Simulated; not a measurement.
# Tm chain started as a zigzag: one chain at several levels of theory

Aim: how far do the period, the moment and the conductance of the Tm chain started as a zigzag depend on the functional, the datasets and spin-orbit coupling, and at what cost?

Program: an electronic-structure code. Level of theory: DFT PBE, plane waves, PAW; relaxation of a chain's period, in the first sound run; inputs show where later runs differ. Results are calculated unless marked as measured.

In doubt: a part-filled 4f shell, where there is one, can sit in one of many states, so energies may not be the lowest and differences between runs may mislead; derivatives with an open 4f shell can jump between states, which bears on forces and vibrations.

## Step 1: Starting point

The cell holds 2 atoms: 2 Tm. Cell: a = 9.000 Å, b = 7.500 Å, c = 6.375 Å, α = 90.0°, β = 90.0°, γ = 90.0°. Vacuum lies along a and b. The structure's axis is c.

Structure file:

```cif
data_structure
_symmetry_space_group_name_H-M 'P 1'
_symmetry_Int_Tables_number 1
_cell_length_a 9.0000
_cell_length_b 7.5000
_cell_length_c 6.3749
_cell_angle_alpha 90.000
_cell_angle_beta 90.000
_cell_angle_gamma 90.000
_cell_volume 430.30
loop_
_atom_site_label
_atom_site_type_symbol
_atom_site_fract_x
_atom_site_fract_y
_atom_site_fract_z
_atom_site_occupancy
Tm1 Tm 0.40584 0.50000 0.00000 1
Tm2 Tm 0.59416 0.50000 0.50000 1
```

## Step 2: Relaxation of atoms and period, level PBE, functional PBE

Band widths follow the bond lengths, so the chain is relaxed first. The atoms and the third cell vector are free; the box across stays fixed as vacuum. Moments are seeded so that a magnetic state can form if it lies lower. A Fermi-Dirac smearing is set since the result may be a metal. The pressure printed is a third of the stress's trace over the whole box, vacuum included; only the stress along the axis is relaxed.

Input file input.yaml:

```yaml
crystal:
  lattice:
    - [9.0, 0.0, 0.0]
    - [0.0, 7.5, 0.0]
    - [0.0, 0.0, 6.3748816204]
  atoms:
    - { symbol: Tm, position: [0.40584487, 0.5, 0.0], spin: 2.0 }
    - { symbol: Tm, position: [0.59415513, 0.5, 0.5], spin: 2.0 }
magnetization:
  spin_polarized: true
kpoints:
  mp_grid: { grid: [1, 1, 13] }
scf:
  occupations: { method: fermi_dirac, width: 0.05 }
hamiltonian:
  xc: pbe
relax:
  cell: { fix: [a, b, alpha, beta, gamma] }
  max_steps: 60
```

The run is started by

```sh
> dft run input.yaml --threads 4 --pin off --max-ram 8192MiB --backend cpu --events-out ev --progress --plain --runs-dir out
```

Numbers of over 12 decimals in the logs are rounded to 6 here.

Output:

```text
Engine: dft, aarch64-unknown-linux-gnu
Pseudopotentials: kind: paw
Pseudopotential: Tm, paw, valence charge 23, recommended cutoff 420 eV (normal), Tm.paw
Functional definition: PBE
  parameter kappa = 0.804
  parameter beta = 0.066725
  exchange = pbe_x(kappa = kappa, mu = beta*pi^2/3)
  correlation = pbe_c(beta = beta)
Crystal: 2 atoms, lattice volume = 430.305 Å³
Basis set: ecut = 420 eV, 8439 PW (Γ), exchange–correlation on 128×108×90 points (8 copies of the dense FFT grid, shifted against one another)
Bands: 30, of which v1, the nominal top of the filled ones, is band 23 counted from 1 (22 counted from 0)
Symmetry: 8 space group operations
Space group: Pmma (ITA 51), of the structure as read, at distance tolerance 7.5e-5 Å
Magnetic group: BNS 51.289 (UNI 387), of the structure as read, at distance tolerance 7.5e-5 Å
k-points: 7 of 13
Non-local potential: Tm, projectors of the file, l = 0: 3, l = 1: 2, l = 2: 2, l = 3: 3
PAW form: soft (Blöchl's): semilocal exchange-correlation on the pseudo side does not see the compensation charge
PAW one-centre angular grid: Tm, 590 points (default); XC on 64 Gauss nodes
Initial density: superposition of atomic densities (neutral atoms: chi_scale 0, normalization atom)
Starting moments: Σ|m| = 4 μB on 2 of 2 sites
Initial wavefunctions: pseudopotential atomic-orbital guess
Functional: x = pbe(κ = 0.804, μ = 0.219515), c = pbe(β = 0.066725)
SCF iter   1: F=—  HF=-25818.306989 eV  |F-HF|=—  |Δ(HF+E_count)|=         —  Δρ=1.42e-2 (↑5.56e-3 ↓1.42e-2)  dr2=1.55e0  dr2_m=2.37e-1  M=3.255 μB ∫|m|=3.257 μB  β_m=0.30  ethr=3.10e-3  ⟨swp⟩=7.6  Hψ=1827  notcnv=0
Mixer restart at iter 1: flushing history
preconditioner: auto → LDOS  [metal: Δε(μ)=0.049 eV  Ē_g=1.397 eV  σ=0.050 eV  W_gap=0.24  n_scr=42 (ndim 8)  ℏωp=9.8 eV  f_vac=0.609  D(μ)=44.11/eV (n_scr^D=578)]
spin=Collinear: LDOS preconditioning applied to the charge; magnetization (m = ρ↑ − ρ↓) channel mixes plain (no charge-response kernel on spin).
SCF iter   2: F=—  HF=-25818.531830 eV  |F-HF|=—  |Δ(HF+E_count)|=   2.25e-1  Δρ=7.88e-3 (↑4.62e-3 ↓7.88e-3)  dr2=3.75e-1  dr2_m=1.16e-1  M=3.169 μB ∫|m|=3.178 μB  β_m=0.42  ethr=3.10e-3  ⟨swp⟩=3.6  Hψ=893  notcnv=0
SCF iter   3: F=—  HF=-25818.994170 eV  |F-HF|=—  |Δ(HF+E_count)|=         —  Δρ=6.85e-3 (↑4.34e-3 ↓6.85e-3)  dr2=5.56e-2  dr2_m=1.13e-1  M=2.838 μB ∫|m|=2.895 μB  β_m=0.42  ethr=8.15e-4  ⟨swp⟩=3.6  Hψ=968  notcnv=0
Mixer restart at iter 3: flushing history
SCF iter   4: F=—  HF=-25819.529078 eV  |F-HF|=—  |Δ(HF+E_count)|=         —  Δρ=4.82e-3 (↑4.36e-3 ↓4.82e-3)  dr2=2.18e-2  dr2_m=7.45e-2  M=2.742 μB ∫|m|=2.826 μB  β_m=1.00  ethr=1.21e-4  ⟨swp⟩=3.9  Hψ=923  notcnv=0
Mixer restart at iter 4: flushing history
SCF iter   5: F=—  HF=-25819.610673 eV  |F-HF|=—  |Δ(HF+E_count)|=   8.16e-2  Δρ=5.12e-3 (↑3.31e-3 ↓5.12e-3)  dr2=1.74e-2  dr2_m=6.59e-2  M=2.365 μB ∫|m|=2.513 μB  β_m=0.42  ethr=1.09e-4  ⟨swp⟩=4.5  Hψ=1091  notcnv=0
SCF iter   6: F=—  HF=-25819.663643 eV  |F-HF|=—  |Δ(HF+E_count)|=   5.30e-2  Δρ=3.11e-3 (↑3.00e-3 ↓3.11e-3)  dr2=5.80e-3  dr2_m=3.57e-2  M=2.292 μB ∫|m|=2.444 μB  β_m=0.71  ethr=3.78e-5  ⟨swp⟩=3.7  Hψ=930  notcnv=0
SCF iter   7: F=—  HF=-25819.711774 eV  |F-HF|=—  |Δ(HF+E_count)|=   4.81e-2  Δρ=3.28e-3 (↑1.80e-3 ↓3.28e-3)  dr2=1.85e-2  dr2_m=2.17e-2  M=2.121 μB ∫|m|=2.268 μB  β_m=0.54  ethr=1.26e-5  ⟨swp⟩=4.0  Hψ=1073  notcnv=0
SCF iter   8: F=—  HF=-25819.753822 eV  |F-HF|=—  |Δ(HF+E_count)|=   4.20e-2  Δρ=7.19e-4 (↑6.46e-4 ↓7.19e-4)  dr2=1.39e-3  dr2_m=1.64e-3  M=1.993 μB ∫|m|=2.103 μB  β_m=0.83  ethr=1.26e-5  ⟨swp⟩=3.9  Hψ=1214  notcnv=0
SCF iter   9: F=—  HF=-25819.761173 eV  |F-HF|=—  |Δ(HF+E_count)|=   7.35e-3  Δρ=5.96e-4 (↑3.69e-4 ↓5.96e-4)  dr2=2.87e-3  dr2_m=1.24e-4  M=1.951 μB ∫|m|=2.067 μB  β_m=0.65  ethr=3.03e-6  ⟨swp⟩=3.6  Hψ=1273  notcnv=0
SCF iter  10: F=—  HF=-25819.760893 eV  |F-HF|=—  |Δ(HF+E_count)|=   2.80e-4  Δρ=1.49e-4 (↑1.49e-4 ↓1.14e-4)  dr2=4.92e-5  dr2_m=5.62e-5  M=1.959 μB ∫|m|=2.077 μB  β_m=0.82  ethr=3.03e-6  ⟨swp⟩=2.0  Hψ=805  notcnv=0
SCF iter  11: F=—  HF=-25819.761569 eV  |F-HF|=—  |Δ(HF+E_count)|=   6.76e-4  Δρ=9.58e-5 (↑9.58e-5 ↓6.95e-5)  dr2=2.78e-5  dr2_m=2.19e-5  M=1.960 μB ∫|m|=2.105 μB  β_m=0.91  ethr=1.07e-7  ⟨swp⟩=3.4  Hψ=1064  notcnv=0
SCF iter  12: F=—  HF=-25819.761701 eV  |F-HF|=—  |Δ(HF+E_count)|=   1.32e-4  Δρ=5.27e-5 (↑4.14e-5 ↓5.27e-5)  dr2=7.18e-6  dr2_m=6.19e-6  M=1.965 μB ∫|m|=2.123 μB  β_m=0.96  ethr=6.04e-8  ⟨swp⟩=2.6  Hψ=847  notcnv=0
SCF iter  13: F=—  HF=-25819.995556 eV  |F-HF|=—  |Δ(HF+E_count)|=         —  Δρ=5.37e-3 (↑1.10e-4 ↓5.37e-3)  dr2=1.89e-2  dr2_m=2.86e-2  M=1.963 μB ∫|m|=2.163 μB  β_m=1.00  ethr=1.56e-8  ⟨swp⟩=3.1  Hψ=1008  notcnv=0
Mixer restart at iter 13: flushing history
SCF iter  14: F=—  HF=-25819.755033 eV  |F-HF|=—  |Δ(HF+E_count)|=   2.41e-1  Δρ=3.11e-4 (↑2.69e-4 ↓3.11e-4)  dr2=6.16e-4  dr2_m=2.57e-5  M=1.960 μB ∫|m|=2.165 μB  β_m=0.96  ethr=1.09e-4  ⟨swp⟩=2.8  Hψ=794  notcnv=0
SCF iter  15: F=—  HF=-25819.755908 eV  |F-HF|=—  |Δ(HF+E_count)|=   8.75e-4  Δρ=4.80e-4 (↑3.46e-4 ↓4.80e-4)  dr2=2.49e-3  dr2_m=2.35e-5  M=1.960 μB ∫|m|=2.174 μB  β_m=0.96  ethr=1.34e-6  ⟨swp⟩=3.4  Hψ=1192  notcnv=0
SCF iter  16: F=—  HF=-25819.755820 eV  |F-HF|=—  |Δ(HF+E_count)|=   8.80e-5  Δρ=3.64e-4 (↑3.44e-4 ↓3.64e-4)  dr2=1.86e-3  dr2_m=4.78e-6  M=1.961 μB ∫|m|=2.171 μB  β_m=0.74  ethr=1.34e-6  ⟨swp⟩=3.5  Hψ=1142  notcnv=0
SCF iter  17: F=—  HF=-25819.755435 eV  |F-HF|=—  |Δ(HF+E_count)|=   3.85e-4  Δρ=1.38e-4 (↑1.23e-4 ↓1.38e-4)  dr2=2.07e-4  dr2_m=3.84e-6  M=1.961 μB ∫|m|=2.174 μB  β_m=0.87  ethr=1.34e-6  ⟨swp⟩=2.0  Hψ=719  notcnv=0
SCF iter  18: F=—  HF=-25819.755434 eV  |F-HF|=—  |Δ(HF+E_count)|=         —  Δρ=9.57e-5 (↑7.33e-5 ↓9.57e-5)  dr2=1.05e-4  dr2_m=2.65e-6  M=1.961 μB ∫|m|=2.178 μB  ethr=4.50e-7  ⟨swp⟩=2.5  Hψ=872  notcnv=0
Mixer restart at iter 18: flushing history
SCF iter  19: F=—  HF=-25819.761781 eV  |F-HF|=—  |Δ(HF+E_count)|=         —  Δρ=3.83e-5 (↑3.83e-5 ↓2.16e-5)  dr2=2.70e-6  dr2_m=3.02e-6  M=1.966 μB ∫|m|=2.140 μB  β_m=0.87  ethr=1.56e-8  ⟨swp⟩=7.3  Hψ=1275  notcnv=0
SCF iter  20: F=—  HF=-25819.761790 eV  |F-HF|=—  |Δ(HF+E_count)|=   8.70e-6  Δρ=4.27e-5 (↑1.15e-5 ↓4.27e-5)  dr2=5.68e-6  dr2_m=1.76e-6  M=1.966 μB ∫|m|=2.142 μB  β_m=0.87  ethr=5.87e-9  ⟨swp⟩=3.1  Hψ=1121  notcnv=0
SCF iter  21: F=—  HF=-25820.059818 eV  |F-HF|=—  |Δ(HF+E_count)|=         —  Δρ=5.54e-3 (↑6.92e-5 ↓5.54e-3)  dr2=2.02e-2  dr2_m=3.02e-2  M=1.967 μB ∫|m|=2.162 μB  β_m=1.00  ethr=5.87e-9  ⟨swp⟩=3.0  Hψ=969  notcnv=0
Mixer restart at iter 21: flushing history
[...]
relax step  19: F+E_penalty+E_count = -25820.06328999 eV  Δ(F+E_penalty+E_count) = -8.289e-4 eV  max|allowed force component| = 2.510e-3 eV/Å  Δτ_max = 0.0178 Å  P = -0.197 GPa  Ω = 580.131 Å³  energy of the carried Pulay correction = -4.678e-3 eV  fix = [a, b, alpha, beta, gamma]  reactions: a -0.126, b -0.460 GPa  (17 SCF iters, accepted)
relax step  20: F+E_penalty+E_count = -25820.06347583 eV  Δ(F+E_penalty+E_count) = -1.858e-4 eV  max|allowed force component| = 1.224e-3 eV/Å  Δτ_max = 0.0503 Å  P = -0.196 GPa  Ω = 580.130 Å³  energy of the carried Pulay correction = -4.678e-3 eV  fix = [a, b, alpha, beta, gamma]  reactions: a -0.126, b -0.460 GPa  (20 SCF iters, accepted)
Basis set: ecut = 420 eV, 11343 PW (Γ), exchange–correlation on 128×108×120 points (8 copies of the dense FFT grid, shifted against one another)
iter 1 solved again at ethr=3.71e-6 eV; its pass at ethr=3.10e-3 eV (dr2=1.71e-3 eV) is discarded
SCF iter   1: F=—  HF=-25820.029952 eV  |F-HF|=—  |Δ(HF+E_count)|=         —  Δρ=2.28e-4 (↑2.28e-4 ↓1.92e-4)  dr2=6.78e-4  dr2_m=2.62e-6  M=2.000 μB ∫|m|=2.057 μB  β_m=0.65  ethr=3.71e-6  ⟨swp⟩=3.9  Hψ=3099  notcnv=0
preconditioner: auto → Resta (q_TF=auto, 1.788 Å⁻¹)  ε∞=22.5  [insulator: Δε(μ)=0.508 eV  Ē_g=1.822 eV  σ=0.050 eV  W_gap=0.59  n_scr=56 (ndim 8)  ℏωp=8.4 eV  f_vac=0.647  D(μ)=26.55/eV (n_scr^D=232)  ε∞_Penn≈22.5  vacuum switching on, ρ_ref=2.4e-4 e/Å³]
spin=Collinear: Resta preconditioning applied to the charge; magnetization (m = ρ↑ − ρ↓) channel mixes plain (no charge-response kernel on spin).
[...]
SCF iter   5: F=—  HF=-25820.067703 eV  |F-HF|=—  |Δ(HF+E_count)|=   2.19e-3  Δρ=1.44e-5 (↑1.44e-5 ↓1.10e-5)  dr2=1.68e-5  dr2_m=3.46e-8  M=2.000 μB ∫|m|=2.057 μB  β_m=0.85  ethr=2.43e-8  ⟨swp⟩=3.9  Hψ=836  notcnv=0
SCF iter   6: F=—  HF=-25820.068149 eV  |F-HF|=—  |Δ(HF+E_count)|=   4.46e-4  Δρ=5.70e-6 (↑5.70e-6 ↓4.35e-6)  dr2=3.55e-6  dr2_m=1.37e-8  M=2.000 μB ∫|m|=2.057 μB  β_m=0.85  ethr=2.43e-8  ⟨swp⟩=2.1  Hψ=579  notcnv=0
SCF iter   7: F=—  HF=-25820.068183 eV  |F-HF|=—  |Δ(HF+E_count)|=   3.40e-5  Δρ=3.16e-6 (↑3.16e-6 ↓2.71e-6)  dr2=1.63e-6  dr2_m=4.80e-9  M=2.000 μB ∫|m|=2.057 μB  β_m=0.93  ethr=7.72e-9  ⟨swp⟩=3.0  Hψ=759  notcnv=0
SCF iter   8: F=—  HF=-25820.068192 eV  |F-HF|=—  |Δ(HF+E_count)|=   8.61e-6  Δρ=1.25e-6 (↑1.05e-6 ↓1.25e-6)  dr2=5.86e-8  dr2_m=4.32e-10  M=2.000 μB ∫|m|=2.057 μB  β_m=0.96  ethr=3.53e-9  ⟨swp⟩=2.0  Hψ=543  notcnv=0
SCF iter   9: F=—  HF=-25820.068194 eV  |F-HF|=—  |Δ(HF+E_count)|=   2.09e-6  Δρ=9.13e-7 (↑9.13e-7 ↓8.41e-7)  dr2=9.54e-8  dr2_m=1.98e-10  M=2.000 μB ∫|m|=2.057 μB  β_m=0.96  ethr=1.27e-10  ⟨swp⟩=3.0  Hψ=795  notcnv=0
SCF iter  10: F=—  HF=-25820.068196 eV  |F-HF|=—  |Δ(HF+E_count)|=   1.84e-6  Δρ=3.78e-7 (↑3.33e-7 ↓3.78e-7)  dr2=4.83e-9  dr2_m=3.20e-11  M=2.000 μB ∫|m|=2.057 μB  β_m=0.87  ethr=1.27e-10  ⟨swp⟩=2.8  Hψ=673  notcnv=0
SCF iter  11: F=—  HF=-25820.068196 eV  |F-HF|=—  |Δ(HF+E_count)|=   9.46e-8  Δρ=1.71e-7 (↑1.38e-7 ↓1.71e-7)  dr2=1.45e-9  dr2_m=7.80e-12  M=2.000 μB ∫|m|=2.057 μB  β_m=0.94  ethr=1.05e-11  ⟨swp⟩=2.0  Hψ=639  notcnv=0
SCF iter  12: F=—  HF=-25820.068213 eV  |F-HF|=—  |Δ(HF+E_count)|=   1.68e-5  Δρ=1.65e-7 (↑1.63e-7 ↓1.65e-7)  dr2=1.00e-9  dr2_m=7.75e-12  M=2.000 μB ∫|m|=2.057 μB  β_m=0.90  ethr=3.15e-12  ⟨swp⟩=4.0  Hψ=1066  notcnv=0
SCF iter  13: F=—  HF=-25820.068213 eV  |F-HF|=—  |Δ(HF+E_count)|=   2.13e-7  Δρ=2.30e-7 (↑2.09e-7 ↓2.30e-7)  dr2=9.11e-10  dr2_m=1.95e-12  M=2.000 μB ∫|m|=2.057 μB  β_m=0.67  ethr=2.17e-12  ⟨swp⟩=2.9  Hψ=830  notcnv=0
SCF iter  14: F=—  HF=-25820.068213 eV  |F-HF|=—  |Δ(HF+E_count)|=   3.69e-8  Δρ=4.35e-8 (↑3.71e-8 ↓4.35e-8)  dr2=1.45e-10  dr2_m=5.84e-13  M=2.000 μB ∫|m|=2.057 μB  β_m=0.83  ethr=1.98e-12  ⟨swp⟩=2.8  Hψ=792  notcnv=0
SCF iter  15: F=—  HF=-25820.068213 eV  |F-HF|=—  |Δ(HF+E_count)|=   8.25e-9  Δρ=2.76e-8 (↑2.28e-8 ↓2.76e-8)  dr2=4.77e-11  dr2_m=3.66e-13  M=2.000 μB ∫|m|=2.057 μB  β_m=0.89  ethr=1.00e-12  ⟨swp⟩=2.0  Hψ=585  notcnv=0
SCF iter  16: F=—  HF=-25820.068213 eV  |F-HF|=—  |Δ(HF+E_count)|=   1.66e-9  Δρ=1.10e-8 (↑1.07e-8 ↓1.10e-8)  dr2=7.08e-12  dr2_m=6.91e-14  M=2.000 μB ∫|m|=2.057 μB  β_m=0.94  ethr=1.00e-12  ⟨swp⟩=2.0  Hψ=598  notcnv=0
SCF iter  17: F=-25820.068213 eV  HF=-25820.068213 eV  |F-HF|=6.48e-10  |Δ(HF+E_count)|=   1.91e-9  Δρ=2.35e-8 (↑5.38e-9 ↓2.35e-8)  dr2=2.68e-12  dr2_m=7.26e-13  M=2.000 μB ∫|m|=2.057 μB  ethr=1.00e-12  ⟨swp⟩=4.6  Hψ=2038  notcnv=0
SCF 21 converged in 17 iterations: F = -25820.068213 eV  dr2 = 2.68e-12
relax step  21: F+E_penalty+E_count = -25820.06821291 eV  Δ(F+E_penalty+E_count) = -4.737e-3 eV  max|allowed force component| = 1.217e-3 eV/Å  Δτ_max = 0.0000 Å  P = -0.194 GPa  Ω = 580.130 Å³  fix = [a, b, alpha, beta, gamma]  reactions: a -0.123, b -0.457 GPa  stress off target by 3.56e-3 GPa on what of the cell is left free  SCF on the basis re-selected at this cell (its energy is not comparable with the rows above)  (17 SCF iters)
basis re-selected at this cell: Δ(F+E_penalty+E_count) = -4.737e-3 eV, ΔP = +0.002 GPa vs the last step (what re-selecting the basis moved, of the pressure what is left beyond the Pulay correction that the steps carried, after the strain that the cell walked since its last selection, with what the two solves' SCF thresholds leave and, on support functions, any second-order correction that the steps lacked; it is no measure of the basis error at this ecutwfc). The dense FFT grid was sized anew with the basis: this SCF ran on 64×54×60 points, the steps before it on 64×54×54, so part of this shift can come from that change (see relax.cell in the input reference). [rest of the remark cut]
SCF converged after 17 iterations
Magnetization: 1.9998 μB (23.9999 up, 22.0001 down)
Absolute magnetization: 2.0525 μB (∫|ρ↑−ρ↓|, with the PAW one-centre terms)
Spin contamination: 0.0052 ħ² per cell (⟨S²⟩ above its minimum at these occupations)
Per-site moments (μB) at R_I (Å): [(1.008516, 1.773231), (1.008516, 1.773231)]
Free energy (F): -25820.068213 eV
Harris-Foulkes:  -25820.068213 eV  (|F-HF|=6.48e-10)
Internal energy: -25819.877148 eV  (E = F + TS)
E sigma→0 (E₀):  -25819.972681 eV
Entropy (-TS):   -0.191065 eV (-95.532 meV/atom)
Fermi energy:    -0.737868 eV
--- Per-component energies (eV) ---
  E_band       = -553.686985
  E_kinetic    = 674.441779
  E_local      = -20165.391665  (includes V_loc(G=0)·N_el)
  E_nonlocal   = 3080.948626
  E_hartree    = 8820.863421
  E_xc         = -315.394401
  E_vxc        = -368.587680  (∫ρ·V_xc dr)
  E_paw        = -15193.573233  (= ΣΔE_a)
  E_vpaw       = -1416.824778  (= ΣTr[D̂ρ^β])
  E_aug_tail   = -0.000022  (compensation charges beyond the density's cutoff)
  E_ewald      = -2721.771654
  E_smearing   = -0.191065  (= −TS)
  E_closure    = -0.000000  (closes the sum)
  Σ components = -25820.068213   (vs F -25820.068213, Δ=0.00e0)
--- Forces (eV/Å), atoms counted from 1 ---
  atom   1  Tm     0.00121731    -0.00000000     0.00000000
  atom   2  Tm    -0.00121731     0.00000000    -0.00000000
  max |Σ_I F_I| component: 0.00e0 eV/Å
--- Stress (GPa, compression-positive) ---
       -0.122682       0.000000      -0.000000
        0.000000      -0.457030       0.000000
       -0.000000       0.000000      -0.003561
  P = ⅓ Tr σ = -0.1944 GPa (-1.944 kbar)
--- Relaxed structure (19 steps of the walk, 18 accepted, 2 SCFs on fresh bases) ---
  F+E_penalty+E_count = -25820.06821291 eV   max|allowed force component| = 1.217e-3 eV/Å   (the final SCF, on the basis selected at the relaxed cell)
  cell:  # Å, volume = 580.1301 Å³
    - [9.0, 0, 0]
    - [0, 7.5, 0]
    - [0, 0, 8.594520]
  atoms:
    - { symbol: Tm, position: [0.493729, 0.5, 0.0] }
    - { symbol: Tm, position: [0.506271, 0.5, 0.5] }
```

The job ended after 2.1 min (4 threads of Arm Neoverse V2, shared host; peak memory 0.93 GiB).

Relaxation path:

| step | energy less that of the first step (eV) | largest force component (eV/Å) | pressure (GPa) | volume (Å³) |
| --- | --- | --- | --- | --- |
| 1 | 0.0000 | 0.4872 | 0.26 | 430.30 |
| 2 | -0.0965 | 0.3505 | 0.14 | 432.99 |
| 3 | -0.1895 | 0.0970 | -0.04 | 436.99 |
| 4 | -0.1995 | 0.0176 | -0.09 | 439.44 |
| 5 | -0.2101 | 0.0208 | -0.12 | 457.39 |
| 6 | -0.2122 | 0.0161 | -0.12 | 459.72 |
| 7 | -0.2144 | 0.0155 | -0.12 | 462.32 |
| 8 | -0.2339 | 0.0139 | -0.13 | 483.40 |
| 9 | -0.2519 | 0.0195 | -0.16 | 504.35 |
| 10 | -0.2597 | 0.0218 | -0.21 | 525.78 |
| 11 | -0.2597 | 0.0211 | -0.16 | 523.18 |
| 12 | -0.2611 | 0.0012 | -0.19 | 523.72 |
| 13 | -0.2610 | 0.0001 | -0.20 | 526.65 |
| 14* | -0.2804 | 0.0001 | -0.15 | 526.65 |
| 15 | -0.2891 | 0.0032 | -0.16 | 541.21 |
| 16 | -0.2971 | 0.0106 | -0.19 | 562.15 |
| 17 | -0.2993 | 0.0008 | -0.17 | 565.90 |
| 18 | -0.3007 | 0.0031 | -0.21 | 584.74 |
| 19 | -0.3015 | 0.0025 | -0.20 | 580.13 |
| 20 | -0.3017 | 0.0012 | -0.20 | 580.13 |
| 21* | -0.3064 | 0.0012 | -0.19 | 580.13 |

Relaxation steps marked * repeat the geometry before them on a plane-wave basis chosen anew for their cell, so energy and pressure can jump there. Relaxation step 11 was tried and not accepted.

Forces are held to the 8 operations that the run works with; a distortion that breaks them can't arise in this run.

| cell as run | before | after | change |
| --- | --- | --- | --- |
| c (Å) | 6.375 | 8.595 | +34.8 % |

The atoms that moved most (Å, along periodic axes as changes of fractional coordinates times the final cell, across vacuum about the mean position):

| atom | dx | dy | dz | length |
| --- | --- | --- | --- | --- |
| Tm1 | 0.791 | 0.000 | 0.000 | 0.791 |
| Tm2 | -0.791 | 0.000 | 0.000 | 0.791 |

The relaxed structure:

```xyz
2
Lattice="9.0000 0.0000 0.0000 0.0000 7.5000 0.0000 0.0000 0.0000 8.5945" Properties=species:S:1:pos:R:3
Tm    4.4436    3.7500    0.0000
Tm    4.5564    3.7500    4.2973
```

This step gave:

- energy at zero smearing: -25819.9727 eV
- total moment: 2.000 μB
- absolute moment: 2.053 μB
- cell length along the wire: 8.595 Å

Site moment by atom:

| atom | site moment (μB) |
| --- | --- |
| Tm1 | 1.01 |
| Tm2 | 1.01 |

The cell's length comes to 8.595 Å with an absolute moment of 2.05 μB a cell. That is +35 % against the start, more than a small adjustment.

(Continued in part 2 of 4.)

[Logs are printed without paths, hosts, clocks, repeated set-up lines and the standing remarks that a program may print on its own settings, such as how far it seeks lower states.]

[Hosts, paths, dates, database ids (printed as entryN), source tags and the programs' standing remarks are cut or masked in the printed files.]
